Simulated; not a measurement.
## Charge state 0 of Si_i (4-fold void) in SiC (F-43m)

One charge state (0) of a self-interstitial in SiC (F-43m), run in a cell of 54 host atoms with 1 Si put in.

Program: an electronic-structure code. Level of theory: plane-wave PAW DFT, r2SCAN, HSE06 and PBE0; relaxation and single points of a defect supercell. Results are calculated unless marked as measured.

This is a report of a sequence of runs, with most program output left out.

In doubt: a hybrid run on one k-point (step 3), which bears on gaps, levels and energies.

## 1. Starting point

The cell holds 55 atoms: 28 Si and 27 C. Cell: a = 9.242 Å, b = 9.242 Å, c = 9.242 Å, α = 60.0°, β = 60.0°, γ = 60.0°. It derives from SiC (space group F-43m). Nearest the centre at fractional (0.250, 0.917, 0.250): Si55 at 0.00 Å, Si21 at 1.89 Å, Si3 at 1.89 Å, Si19 at 1.89 Å, Si33 at 1.89 Å, C4 at 2.18 Å, C20 at 2.18 Å, C2 at 2.18 Å.

As a file:

```xyz
55
Lattice="0.0000 6.5349 6.5349 6.5349 0.0000 6.5349 6.5349 6.5349 0.0000" Properties=species:S:1:pos:R:3 pbc="T T T"
Si    0.0000    0.0000    0.0000
C     1.0891    1.0891    1.0891
Si    2.1783    2.1783    0.0000
C     3.2674    3.2674    1.0891
Si    4.3566    4.3566    0.0000
C     5.4457    5.4457    1.0891
Si    2.1783    0.0000    2.1783
C     3.2674    1.0891    3.2674
Si    4.3566    2.1783    2.1783
C     5.4457    3.2674    3.2674
Si    6.5349    4.3566    2.1783
C     7.6240    5.4457    3.2674
Si    4.3566    0.0000    4.3566
C     5.4457    1.0891    5.4457
Si    6.5349    2.1783    4.3566
C     7.6240    3.2674    5.4457
Si    8.7132    4.3566    4.3566
C     9.8023    5.4457    5.4457
Si    0.0000    2.1783    2.1783
C     1.0891    3.2674    3.2674
Si    2.1783    4.3566    2.1783
C     3.2674    5.4457    3.2674
Si    4.3566    6.5349    2.1783
C     5.4457    7.6240    3.2674
Si    2.1783    2.1783    4.3566
C     3.2674    3.2674    5.4457
Si    4.3566    4.3566    4.3566
C     5.4457    5.4457    5.4457
Si    6.5349    6.5349    4.3566
C     7.6240    7.6240    5.4457
Si    4.3566    2.1783    6.5349
C     5.4457    3.2674    7.6240
Si    6.5349    4.3566    6.5349
C     7.6240    5.4457    7.6240
Si    8.7132    6.5349    6.5349
C     9.8023    7.6240    7.6240
Si    0.0000    4.3566    4.3566
C     1.0891    5.4457    5.4457
Si    2.1783    6.5349    4.3566
C     3.2674    7.6240    5.4457
Si    4.3566    8.7132    4.3566
C     5.4457    9.8023    5.4457
Si    2.1783    4.3566    6.5349
C     3.2674    5.4457    7.6240
Si    4.3566    6.5349    6.5349
C     5.4457    7.6240    7.6240
Si    6.5349    8.7132    6.5349
C     7.6240    9.8023    7.6240
Si    4.3566    4.3566    8.7132
C     5.4457    5.4457    9.8023
Si    6.5349    6.5349    8.7132
C     7.6240    7.6240    9.8023
Si    8.7132    8.7132    8.7132
C     9.8023    9.8023    9.8023
Si    7.6240    3.2674    7.6240
```

Screening for the image-charge correction: ε∞ = 7.06, ε0 = 10.43, computed on the host (DFPT, PBEsol, on the r2SCAN cell), and a cell off the functional's own equilibrium shifts the ionic part.

The cell's shortest repeat is 9.2 Å.

## 2. Relaxing the atoms, r2SCAN

Each atom starts 0.05 Å or so off its site in a random direction: a symmetric start keeps its symmetry, and would miss off-centre moves and Jahn–Teller distortions. Forces are taken on a 2×2×2 shifted mesh.

File q0.relax/input.yaml:

```yaml
crystal:
  lattice:
    - [0.0, 2.17829624, 2.17829624]
    - [2.17829624, 0.0, 2.17829624]
    - [2.17829624, 2.17829624, 0.0]
  atoms:
    - { symbol: Si, position: [0.0, 0.0, 0.0] }
    - { symbol: C, position: [0.25, 0.25, 0.25] }
  supercell: [3, 3, 3]
  defects: [{ interstitial: { symbol: Si, position: [0.25, 0.916667, 0.25] } }]
basis:
  ecutwfc: 500
  xc_grid: 2
hamiltonian:
  xc: r2scan
  pseudopotentials: { kind: paw, paw: { folder: soft_1 } }
kpoints:
  mp_grid: { grid: [2, 2, 2], shift: [0.5, 0.5, 0.5] }
scf:
  occupations: { method: fixed }
  max_iter: 60
output:
  forces: true
  charged_corrections:
    epsilon: 7.06
    static_epsilon: 10.43
    defect_position: [0.25, 0.916667, 0.25]
relax:
  f_tol: 0.02
  max_steps: 60
  random_displacement: { amplitude: 0.05, seed: 4353 }
checkpoint:
  write: "../q0.relax.run"
  compress: false
  write_wavefunctions: true
  write_every: 100000
```

Command:

```
$ dft run input.yaml --threads 8 --pin off --max-ram 18841MiB --backend cpu --events-out ev --progress --plain --runs-dir out
```

Elapsed: 1.7 min, on 8 threads of Arm Neoverse V2, shared host; peak memory 2.8 GiB.

Step by step:

| step | energy less that of the first step (eV) | largest force component (eV/Å) |
| --- | --- | --- |
| 1 | 0.0000 | 9.1448 |
| 2 | -7.0756 | 3.2312 |
| 3 | -8.5472 | 1.0624 |
| 4 | -8.9364 | 1.4256 |
| 5 | -9.3367 | 1.6245 |
| 6 | -9.7973 | 1.9405 |
| 7 | -10.4370 | 1.0628 |
| 8 | -10.5160 | 2.1794 |
| 9 | -10.9913 | 0.3566 |
| 10 | -11.0160 | 0.0476 |
| 11 | -11.0168 | 0.0164 |

The atoms that moved most (Å, from the sites as typed, ahead of the random displacement, the mean shift of all atoms taken out):

| atom | dx | dy | dz | length |
| --- | --- | --- | --- | --- |
| Si21 | -0.433 | 0.720 | 0.721 | 1.107 |
| Si55 | 0.655 | 0.328 | 0.328 | 0.802 |
| C4 | 0.100 | -0.155 | -0.154 | 0.240 |
| Si3 | -0.001 | -0.137 | -0.137 | 0.194 |
| C22 | 0.100 | 0.117 | 0.116 | 0.193 |
| Si39 | -0.002 | 0.097 | 0.097 | 0.137 |
| Si19 | -0.023 | -0.032 | -0.094 | 0.102 |
| Si33 | -0.023 | -0.093 | -0.031 | 0.101 |

The largest force component ends at 0.0164 eV/Å, within the tolerance of 0.02 eV/Å. The energy fell by 11.02 eV, counted from the randomly displaced start.

Neighbours of Si55 at the end:

| atom | distance (Å) |
| --- | --- |
| C4 | 1.762 |
| C34 | 1.976 |
| C20 | 1.976 |
| Si21 | 2.095 |
| Si3 | 2.241 |
| Si19 | 2.380 |
| Si33 | 2.381 |
| C2 | 2.698 |
| C16 | 2.698 |

Among the bonds that opened: Si21–C4 1.89 to 3.22 Å.

Among the atoms that came to bonding distance: Si21–Si37 2.38 Å (from 3.08); Si21–Si39 2.24 Å (from 3.08); Si21–Si51 2.38 Å (from 3.08).

## 3. Relaxing the atoms, HSE06

A change of functional changes the forces, most of all where a carrier localises, so the structure is relaxed again under HSE06.

The sampling is now one point at (¼, ¼, ¼).

File q0.hrelax/input.yaml:

```yaml
crystal:
  checkpoint: "../q0.relax.run"
  host: checkpoint
basis:
  ecutwfc: 420
  xc_grid: 2
hamiltonian:
  xc: hse06
  pseudopotentials: { kind: paw, paw: { folder: soft_1 } }
kpoints:
  mp_grid: { grid: [1, 1, 1], shift: [0.25, 0.25, 0.25] }
scf:
  occupations: { method: fixed }
  max_iter: 60
output:
  forces: true
  charged_corrections:
    epsilon: 7.06
    static_epsilon: 10.43
    defect_position: [0.25, 0.916667, 0.25]
relax:
  f_tol: 0.03
  max_steps: 40
  escape_saddle: false
checkpoint:
  write: "../q0.hrelax.run"
  compress: false
  write_wavefunctions: true
  write_every: 100000
```

It took 78 s on 8 threads; peak memory 1.2 GiB.

The steps of the relaxation:

| step | energy less that of the first step (eV) | largest force component (eV/Å) |
| --- | --- | --- |
| 1 | 0.0000 | 0.2742 |
| 2 | -0.0231 | 0.1816 |
| 3 | -0.0331 | 0.0396 |
| 4 | -0.0335 | 0.0229 |

The atoms that moved most (Å):

| atom | dx | dy | dz | length |
| --- | --- | --- | --- | --- |
| C4 | -0.016 | -0.009 | -0.010 | 0.021 |
| Si55 | -0.015 | -0.007 | -0.007 | 0.018 |
| C20 | 0.004 | 0.014 | -0.004 | 0.015 |
| Si33 | 0.005 | -0.012 | 0.007 | 0.015 |
| C34 | 0.004 | -0.003 | 0.014 | 0.015 |
| Si19 | 0.005 | 0.007 | -0.012 | 0.015 |
| C28 | 0.010 | 0.006 | 0.006 | 0.014 |
| C24 | 0.010 | 0.006 | 0.006 | 0.013 |

The largest force component ends at 0.0229 eV/Å, within the tolerance of 0.03 eV/Å. The energy fell by 0.03 eV.

Neighbours of Si55 at the end:

| atom | distance (Å) |
| --- | --- |
| C4 | 1.762 |
| C34 | 1.969 |
| C20 | 1.969 |
| Si21 | 2.098 |
| Si3 | 2.237 |
| Si19 | 2.356 |
| Si33 | 2.356 |
| C16 | 2.684 |
| C2 | 2.684 |

## 4. Single point on the relaxed structure

Defect states can disperse in a cell of this size, so the energy is taken again at a 2×2×2 shifted mesh, on the relaxed structure. This run also reports how far each state near the gap is spread.

The sampling is now a 2×2×2 shifted mesh.

File q0.hyb/input.yaml:

```yaml
crystal:
  checkpoint: "../q0.hrelax.run"
  host: checkpoint
basis:
  ecutwfc: 420
  xc_grid: 2
hamiltonian:
  xc: hse06
  pseudopotentials: { kind: paw, paw: { folder: soft_1 } }
kpoints:
  mp_grid: { grid: [2, 2, 2], shift: [0.5, 0.5, 0.5] }
scf:
  occupations: { method: fixed }
  max_iter: 60
output:
  forces: true
  charged_corrections:
    epsilon: 7.06
    static_epsilon: 10.43
    defect_position: [0.25, 0.916667, 0.25]
  eigenvalues: true
  eigenstates: { localisation: true }
  populations: true
checkpoint:
  read: "../q0.hrelax.run"
  write: "../q0.hyb.run"
  compress: false
  write_wavefunctions: false
  write_every: 100000
```

Elapsed: 2 min, on 8 threads; peak memory 5.9 GiB.

Under HSE06 at a 2×2×2 shifted mesh the largest force component on this structure is 0.28 eV/Å, so it isn't at rest in these settings.

From eigenstates.tsv, first k-point; energies on the run's zero. The participation number counts the atoms that a state is spread over, of 55; bands count from 0.

| spin | band | energy (eV) | occupation | participation | largest share on | share |
| --- | --- | --- | --- | --- | --- | --- |
| both | 104 | 8.425 | 2.00 | 39.9 | C24 | 0.04 |
| both | 105 | 8.541 | 2.00 | 27.2 | C40 | 0.10 |
| both | 106 | 8.961 | 2.00 | 38.8 | C48 | 0.04 |
| both | 107 | 8.997 | 2.00 | 38.8 | C40 | 0.05 |
| both | 108 | 10.175 | 2.00 | 18.4 | Si21 | 0.15 |
| both | 109 | 10.601 | 2.00 | 16.8 | Si55 | 0.16 |
| both | 110 | 12.582 | 0.00 | 48.1 | Si3 | 0.04 |
| both | 111 | 12.607 | 0.00 | 49.6 | Si25 | 0.03 |
| both | 112 | 12.791 | 0.00 | 45.6 | Si25 | 0.04 |
| both | 113 | 13.141 | 0.00 | 48.2 | Si55 | 0.04 |
| both | 114 | 13.173 | 0.00 | 46.9 | Si55 | 0.05 |

Under HSE06 at the first k-point of a 2×2×2 shifted mesh, the highest filled state is spread over 17 of 55 atoms, and the lowest empty one, 1.98 eV above it, is spread over 48 of 55 atoms.

Valence electrons by atom (Löwdin), nearest atoms first, with the excess over far atoms of the same element, which can also hold differences between inequivalent host sites (the log counts sites from 0):

| atom | distance from the centre (Å) | electrons | excess |
| --- | --- | --- | --- |
| Si55 | 0.79 | 3.301 | 0.342 |
| Si33 | 1.85 | 2.976 | 0.018 |
| Si19 | 1.85 | 2.976 | 0.018 |
| Si3 | 2.05 | 2.964 | 0.006 |
| C34 | 2.15 | 4.886 | -0.077 |
| C20 | 2.15 | 4.886 | -0.077 |
| C32 | 2.25 | 4.966 | 0.003 |
| C16 | 2.26 | 4.949 | -0.013 |

## 5. Single point on the relaxed structure, PBE0

PBE0 on the same structure is run to see how far the result rests on the functional.

q0.hyb2/input.yaml, as its differences from q0.hyb/input.yaml of step 4:

```diff
@@ -7,3 +7,3 @@
 hamiltonian:
-  xc: hse06
+  xc: pbe0
   pseudopotentials: { kind: paw, paw: { folder: soft_1 } }
@@ -21,7 +21,5 @@
   eigenvalues: true
-  eigenstates: { localisation: true }
-  populations: true
 checkpoint:
   read: "../q0.hrelax.run"
-  write: "../q0.hyb.run"
+  write: "../q0.hyb2.run"
   compress: false
```

Elapsed: 2 min, on 8 threads; peak memory 5.9 GiB; 14 min of CPU time.

Under PBE0 at a 2×2×2 shifted mesh the largest force component on this structure is 0.26 eV/Å, so it isn't at rest in these settings. Filled and empty levels lie 1.90 eV apart.

## 6. A twin run

The same structure is run with another model, to see what that does to the forces and levels; the change is named below.

File q0.relax.try0/input.yaml:

```yaml
crystal:
  lattice:
    - [0.0, 6.53488873, 6.53488873]
    - [6.53488873, 0.0, 6.53488873]
    - [6.53488873, 6.53488873, 0.0]
  atoms:
    - { symbol: Si, position: [0.000131, -0.000514, -0.005474] }
    - { symbol: C, position: [0.074022, 0.086157, 0.080005] }
    - { symbol: Si, position: [-0.020931, 0.00021, 0.333272] }
    - { symbol: C, position: [0.052, 0.091351, 0.424318] }
[... 11 atom lines left out ...]
    - { symbol: C, position: [0.074037, 0.746965, 0.419208] }
[... 2 atom lines left out ...]
    - { symbol: Si, position: [0.325513, -0.006235, 0.003001] }
    - { symbol: C, position: [0.414683, 0.082241, 0.082851] }
    - { symbol: Si, position: [0.476693, -0.032799, 0.300157] }
[... 10 atom lines left out ...]
    - { symbol: C, position: [0.41772, 0.744738, 0.077843] }
    - { symbol: Si, position: [0.32556, 0.669918, 0.326849] }
    - { symbol: C, position: [0.414662, 0.749906, 0.415221] }
    - { symbol: Si, position: [0.329723, 0.667196, 0.667478] }
[... 19 atom lines left out ...]
    - { symbol: Si, position: [0.250122, 0.967088, 0.300078] }
  host:
    repeats: [3, 3, 3]
    atoms:
      - { symbol: Si, position: [0.0, 0.0, 0.0] }
      - { symbol: C, position: [0.25, 0.25, 0.25] }
basis:
  ecutwfc: 500
  xc_grid: 2
hamiltonian:
  xc: revpbe
  pseudopotentials: { kind: paw, paw: { folder: soft_1 } }
kpoints:
  mp_grid: { grid: [2, 2, 2], shift: [0.5, 0.5, 0.5] }
scf:
  occupations: { method: fermi_dirac, width: 0.3 }
  max_iter: 60
output:
  forces: true
  charged_corrections:
    epsilon: 7.06
    static_epsilon: 10.43
    defect_position: [0.25, 0.916667, 0.25]
  eigenvalues: true
```

Wall time 16 s (8 threads); peak memory 2.6 GiB.

The run converged with other settings, drawn as a test and not checked for convergence; the results below rest on the first set.

What was changed: hamiltonian.xc = "revpbe" (was "r2scan"), scf.occupations.method = "fermi_dirac" (was "fixed") and scf.occupations.width = 0.3.

## 7. What came out

- charge: 0
- total moment: none, the run has no spin polarisation
- energy gained in the first finished relaxation of this state as set up: 11.02 eV, from the start as set up
- largest displacement from the places given at the start (HSE06): 1.11 Å, counted against the far atoms
- neighbours of Si55 (HSE06): C 1.76, C 1.97, C 1.97, Si 2.10, Si 2.24, Si 2.36, Si 2.36 Å
- highest filled state at the first k-point: spread over 17 of 55 atoms
- lowest empty state at the first k-point: 1.98 eV above it, spread over 48 of 55 atoms

In words: At charge 0 the cell relaxes by 11.02 eV from its start (a figure that depends in part on that start) in its first finished relaxation; after the last one (HSE06) atoms stand up to 1.11 Å from the places given at the start; at the first k-point the highest filled state is spread over 17 of 55 atoms and the lowest empty one lies 1.98 eV above it. The energy fell by 11.017 eV from the randomly displaced start; against the sites as typed, Si21 ends farthest off, by 1.11 Å, once the mean shift is taken out. Si55 ends 0.81 Å from where it was put, so the defect's name tells the start alone. Under HSE06, from the first step to the last the energy fell by 0.033 eV, and the largest move was 0.021 Å (C4). Under HSE06 at a 2×2×2 shifted mesh the largest force component on this structure is 0.28 eV/Å, so it isn't at rest in these settings. Keep in mind: the structures are those of HSE06; force components of up to 0.26 eV/Å remain in a run at the final settings.

[Logs are printed without paths, hosts, clocks, repeated set-up lines and the standing remarks that a program may print on its own settings, such as how far it seeks lower states.]

[Hosts, paths, dates, database ids (printed as entryN), source tags and the programs' standing remarks are cut or masked in the printed files.]

[A defect's name tells the site on which it was built; relaxed atoms can leave that site.]

[For some hosts the program warned that the k-mesh of the response run may be too coarse for force constants and the static dielectric constant; such warnings are not shown here.]
